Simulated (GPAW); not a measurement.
# A GW chain in GPAW: TlBr (honeycomb monolayer)

Aim: the G0W0 gap of TlBr (honeycomb monolayer) on PBE, step by step.

Method: PBE and many-body steps on it, plane waves, in GPAW 26.7.0.

This is a report of a sequence of runs, with most program output left out.

## (1) Set-up

The cell holds 2 atoms: 1 Tl and 1 Br. Its edges and angles: a = 4.122 Å, b = 4.122 Å, c = 11.400 Å, α = 90.0°, β = 90.0°, γ = 120.0°. Vacuum lies along c.

As a file:

```cif
data_structure
_symmetry_space_group_name_H-M 'P 1'
_symmetry_Int_Tables_number 1
_cell_length_a 4.1221
_cell_length_b 4.1221
_cell_length_c 11.4000
_cell_angle_alpha 90.000
_cell_angle_beta 90.000
_cell_angle_gamma 120.000
_cell_volume 167.76
loop_
_atom_site_label
_atom_site_type_symbol
_atom_site_fract_x
_atom_site_fract_y
_atom_site_fract_z
_atom_site_occupancy
Tl1 Tl 0.33333 0.66667 0.48246 1
Br2 Br 0.66667 0.33333 0.51754 1
```

The start is a generated structure, not a measured one. Spin-orbit coupling is left out unless a step names it.

## (2) Relaxation

This step: GPAW 26.7.0; DFT, PBE, plane waves, PAW.

A relaxation at this level of theory: leftover forces would pass straight into the levels.

run.py reads:

```python
import json
import numpy as np
from gpaw.mpi import world
from ase import Atoms
from ase.constraints import FixSymmetry
from ase.filters import FrechetCellFilter
from ase.optimize import BFGS
from gpaw import GPAW, PW, FermiDirac

atoms = Atoms(['Tl', 'Br'],
    cell=[[4.1221292983, 0.0000000000, 0.0000000000],
      [-2.0610646491, 3.5698686900, 0.0000000000],
      [0.0000000000, 0.0000000000, 11.4000000000]],
    scaled_positions=[[0.3333333333, 0.6666666667, 0.4824561404],
      [0.6666666667, 0.3333333333, 0.5175438596]],
    pbc=(True, True, False))
atoms.set_constraint(FixSymmetry(atoms))
atoms.calc = GPAW(mode=PW(550),
    xc='PBE',
    kpts={'size': (9, 9, 1), 'gamma': True},
    occupations=FermiDirac(0.02),
    convergence={'density': 1e-5},
    txt='relax.txt')
steps = []
opt = BFGS(FrechetCellFilter(atoms, mask=[1, 1, 0, 0, 0, 1]), logfile='bfgs.log')
opt.attach(lambda: steps.append([atoms.get_potential_energy(), atoms.cell[:], atoms.positions.copy(), atoms.get_forces()]))
converged = opt.run(fmax=0.03, steps=50)
res = {'converged': bool(converged), 'steps': steps, 'cell': atoms.cell[:], 'frac': atoms.get_scaled_positions()}

if world.rank == 0:
    with open('result.json', 'w') as f:
        json.dump(res, f, default=lambda x: x.tolist())
```

Launch:

```sh
$ mpirun -n 4 gpaw python run.py
```

Wall time 55 s (4 MPI ranks of Arm Neoverse V1, shared host); peak memory 1.2 GiB; 3.7 min of CPU time.

Step by step:

| step | energy less that of the first step (eV) | largest force (eV/Å) |
| --- | --- | --- |
| 1 | 0.0000 | 3.4716 |
| 2 | -2.4223 | 1.9794 |
| 3 | -3.7545 | 0.7785 |
| 4 | -4.0477 | 0.3114 |
| 5 | -4.1075 | 0.1035 |
| 6 | -4.1129 | 0.0409 |
| 7 | -4.1132 | 0.0296 |

The atoms that moved most (Å):

| atom | dx | dy | dz | length |
| --- | --- | --- | --- | --- |
| Tl1 | 0.000 | 0.000 | -0.180 | 0.180 |
| Br2 | 0.000 | 0.000 | 0.180 | 0.180 |

Final coordinates:

```xyz
2
Lattice="5.2558 0.0000 0.0000 -2.6279 4.5517 0.0000 0.0000 0.0000 11.4000" Properties=species:S:1:pos:R:3
Tl    0.0000    3.0344    5.3196
Br    2.6279    1.5172    6.0805
```

## (3) Ground state

The ground-state density comes first.

run.py reads:

```python
import json
import numpy as np
from gpaw.mpi import world
from ase import Atoms
from gpaw import GPAW, PW, FermiDirac

atoms = Atoms(['Tl', 'Br'],
    cell=[[5.2558094831, 0.0000000000, 0.0000000000],
      [-2.6279047416, 4.5516645298, 0.0000000000],
      [0.0000000000, 0.0000000000, 11.4000000000]],
    scaled_positions=[[0.3333333333, 0.6666666667, 0.4666287700],
      [0.6666666667, 0.3333333333, 0.5333732747]],
    pbc=(True, True, False))
calc = GPAW(mode=PW(450),
    xc='PBE',
    kpts={'size': (6, 6, 1), 'gamma': True},
    occupations=FermiDirac(0.001),
    nbands=-7,
    convergence={'density': 1e-6, 'bands': -3},
    maxiter=100,
    txt='gs.txt')
atoms.calc = calc
res = {'energy': atoms.get_potential_energy()}
kpts = calc.get_ibz_k_points()
res['kpts'] = kpts
res['eigenvalues'] = [calc.get_eigenvalues(kpt=k) for k in range(len(kpts))]
res['n_electrons'] = calc.get_number_of_electrons()
calc.write('gs.gpw')

if world.rank == 0:
    with open('result.json', 'w') as f:
        json.dump(res, f, default=lambda x: x.tolist())
```

Launch:

```sh
$ mpirun -n 4 gpaw python run.py
```

Run time: 7.2 s. Hardware: 4 MPI ranks; peak memory 0.82 GiB.

Numbers from this step:

| Property | Result |
| --- | --- |
| total energy | -5.492 eV |
| gap | 3.271 eV |
| k of the valence top | 0.3333, 0.3333, 0 |
| k of the conduction bottom | 0, 0, 0 |
| least direct gap | 3.536 eV |

The gap is indirect, with the least direct gap 0.27 eV higher.

## (4) Empty states on the mesh, 6×6×1 mesh, 453 bands

The sums over transitions need many empty states on a uniform mesh; this step solves for them.

run.py reads:

```python
import json
import numpy as np
from gpaw.mpi import world
from gpaw import GPAW

calc = GPAW('gs.gpw').fixed_density(kpts={'size': (6, 6, 1), 'gamma': True},
    parallel={'domain': 1, 'band': 1},
    txt='nscf.txt')
calc.diagonalize_full_hamiltonian(nbands=453)
calc.write('full.gpw', mode='all')
res = {}
kpts = calc.get_ibz_k_points()
res['kpts'] = kpts
res['eigenvalues'] = [calc.get_eigenvalues(kpt=k) for k in range(len(kpts))]
res['n_electrons'] = calc.get_number_of_electrons()

if world.rank == 0:
    with open('result.json', 'w') as f:
        json.dump(res, f, default=lambda x: x.tolist())
```

Launch:

```sh
$ mpirun -n 4 gpaw python run.py
```

It took 6.4 min on 4 MPI ranks; peak memory 11 GiB; 26 min of CPU time.

Numbers from this step:

* gap: 3.271 eV
* k of the valence top: 0.3333, 0.3333, 0
* k of the conduction bottom: 0, 0, 0
* least direct gap: 3.536 eV
* k points computed: 7
* lowest point of the top converged band, above the valence top: 80.9852 eV

On this mesh the gap is 3.271 eV.

## (5) Screening and self-energy, 6×6×1 mesh, 205 bands, screening to 48 eV

Now the one-shot GW correction: screening in the RPA, then the self-energy of the levels asked for.

This step: G0W0 on PBE, plane waves, PAW.

run.py reads:

```python
import json
import numpy as np
from gpaw.mpi import world
from gpaw.response.g0w0 import G0W0

gw = G0W0('full.gpw',
    filename='gw',
    kpts=[0, 4, 6],
    bands=(8, 12),
    ecut=48,
    nbands=205,
    truncation='2D',
    integrate_gamma='sphere',
    q0_correction=True,
    frequencies={'type': 'nonlinear', 'domega0': 0.15, 'omega2': 15.0},
    eta=0.1,
    nblocksmax=True)
gw.calculate()
res = {mode: {k: v for k, v in r.items() if k != 'sigma_eskwn'}
       for mode, r in gw.all_results.items()}

if world.rank == 0:
    with open('result.json', 'w') as f:
        json.dump(res, f, default=lambda x: x.tolist())
```

Launch:

```sh
$ mpirun -n 4 gpaw python run.py
```

Elapsed: 2.2 min, on 4 MPI ranks; peak memory 2.1 GiB; 8.9 min of CPU time.

This step gave:

| Quantity | Value |
| --- | --- |
| G0W0 gap on the points computed | 5.652 eV |
| least direct G0W0 gap on the computed points | 6.021 eV |
| Z at the valence top | 0.7838 |
| Z at the conduction bottom | 0.8330 |
| starting gap on the mesh | 3.271 eV |
| k of the valence top | 0.3333, 0.3333, 0 |
| k of the conduction bottom | 0, 0, 0 |

The gap on the mesh goes from 3.27 eV to 5.65 eV, a correction of +2.38 eV.

Limits: finite bands, cutoff and mesh; no spin-orbit coupling. v1 is the top filled band, c1 the lowest empty one. The levels before and after the correction (eV, zero at the valence-band top of each column):

|  | conduction bottom | valence top |
| --- | --- | --- |
| Kohn-Sham | 3.27 | 0.00 |
| G0W0 | 5.65 | 0.00 |

|  | level | energy (eV) |
| --- | --- | --- |
| Kohn-Sham | Γ v2 | -1.203 |
| Kohn-Sham | Γ v1 | -0.827 |
| Kohn-Sham | Γ c1 | 3.271 |
| Kohn-Sham | Γ c2 | 4.667 |
| Kohn-Sham | (0.333 0.333 0) v2 | -0.962 |
| Kohn-Sham | (0.333 0.333 0) v1 | 0.000 |
| Kohn-Sham | (0.333 0.333 0) c1 | 3.788 |
| Kohn-Sham | (0.333 0.333 0) c2 | 4.340 |
| G0W0 | Γ v2 | -1.376 |
| G0W0 | Γ v1 | -1.115 |
| G0W0 | Γ c1 | 5.652 |
| G0W0 | Γ c2 | 7.278 |
| G0W0 | (0.333 0.333 0) v2 | -1.270 |
| G0W0 | (0.333 0.333 0) v1 | 0.000 |
| G0W0 | (0.333 0.333 0) c1 | 6.338 |
| G0W0 | (0.333 0.333 0) c2 | 6.830 |

## (6) Where the time went

Times are wall times on 4 MPI ranks of Arm Neoverse V1, shared host, good to a factor of about two.

| step | time | share | memory (GiB) |
| --- | --- | --- | --- |
| relaxation | 55 s | 9 % | 1.2 |
| ground state | 7.2 s | 1 % | 0.82 |
| empty states on the mesh | 6.4 min | 66 % | 11 |
| screening and self-energy | 2.2 min | 23 % | 2.1 |

## (7) Outcome

| Quantity | Value |
| --- | --- |
| PBE gap | 3.27 eV, indirect |
| G0W0 gap on the mesh | 5.65 eV |
| GW settings | 6×6×1 mesh, 205 bands, screening to 48 eV, full frequency, Hilbert transform |
| known limits | not at the basis limit; no spin-orbit coupling |

**Reading.** G0W0 moves the gap on the mesh from 3.27 eV to 5.65 eV (+2.38 eV), with Z of 0.78 and 0.83 at the edges. Only 3 of the mesh's irreducible points were corrected, so a valley elsewhere could overtake. The dearest step here is «empty states on the mesh». Bands and cutoff are finite, so the gap is not at the basis limit. The miss can reach some tenths of an eV and take either sign; the mesh is an error of its own. These stock PAW sets were not made for GW; the filled d or f shell of Br lies in the frozen core, which bears on start and correction. In the G0W0 run levels were corrected at 3 k points alone, so a gap called «on the mesh» is the least over those, and an edge elsewhere would be missed. Where an edge is built on 6p states of lead, bismuth or thallium, scalar-relativistic gaps usually stand too wide, by a few tenths to over one eV. The many-body steps are scalar-relativistic: spin-orbit coupling is not in them.

[Paths, hosts, dates, memory and timing lines, banners, echoed tables and standing remarks are left out of the program output.]

[Logs are printed without paths, hosts, clocks, repeated set-up lines and the standing remarks that a program may print on its own settings, such as how far it seeks lower states.]

[Runs of the session that timed out or met a known fault of the program may be left out.]

[Hosts, paths, dates, database ids (printed as entryN), source tags and the programs' standing remarks are cut or masked in the printed files.]
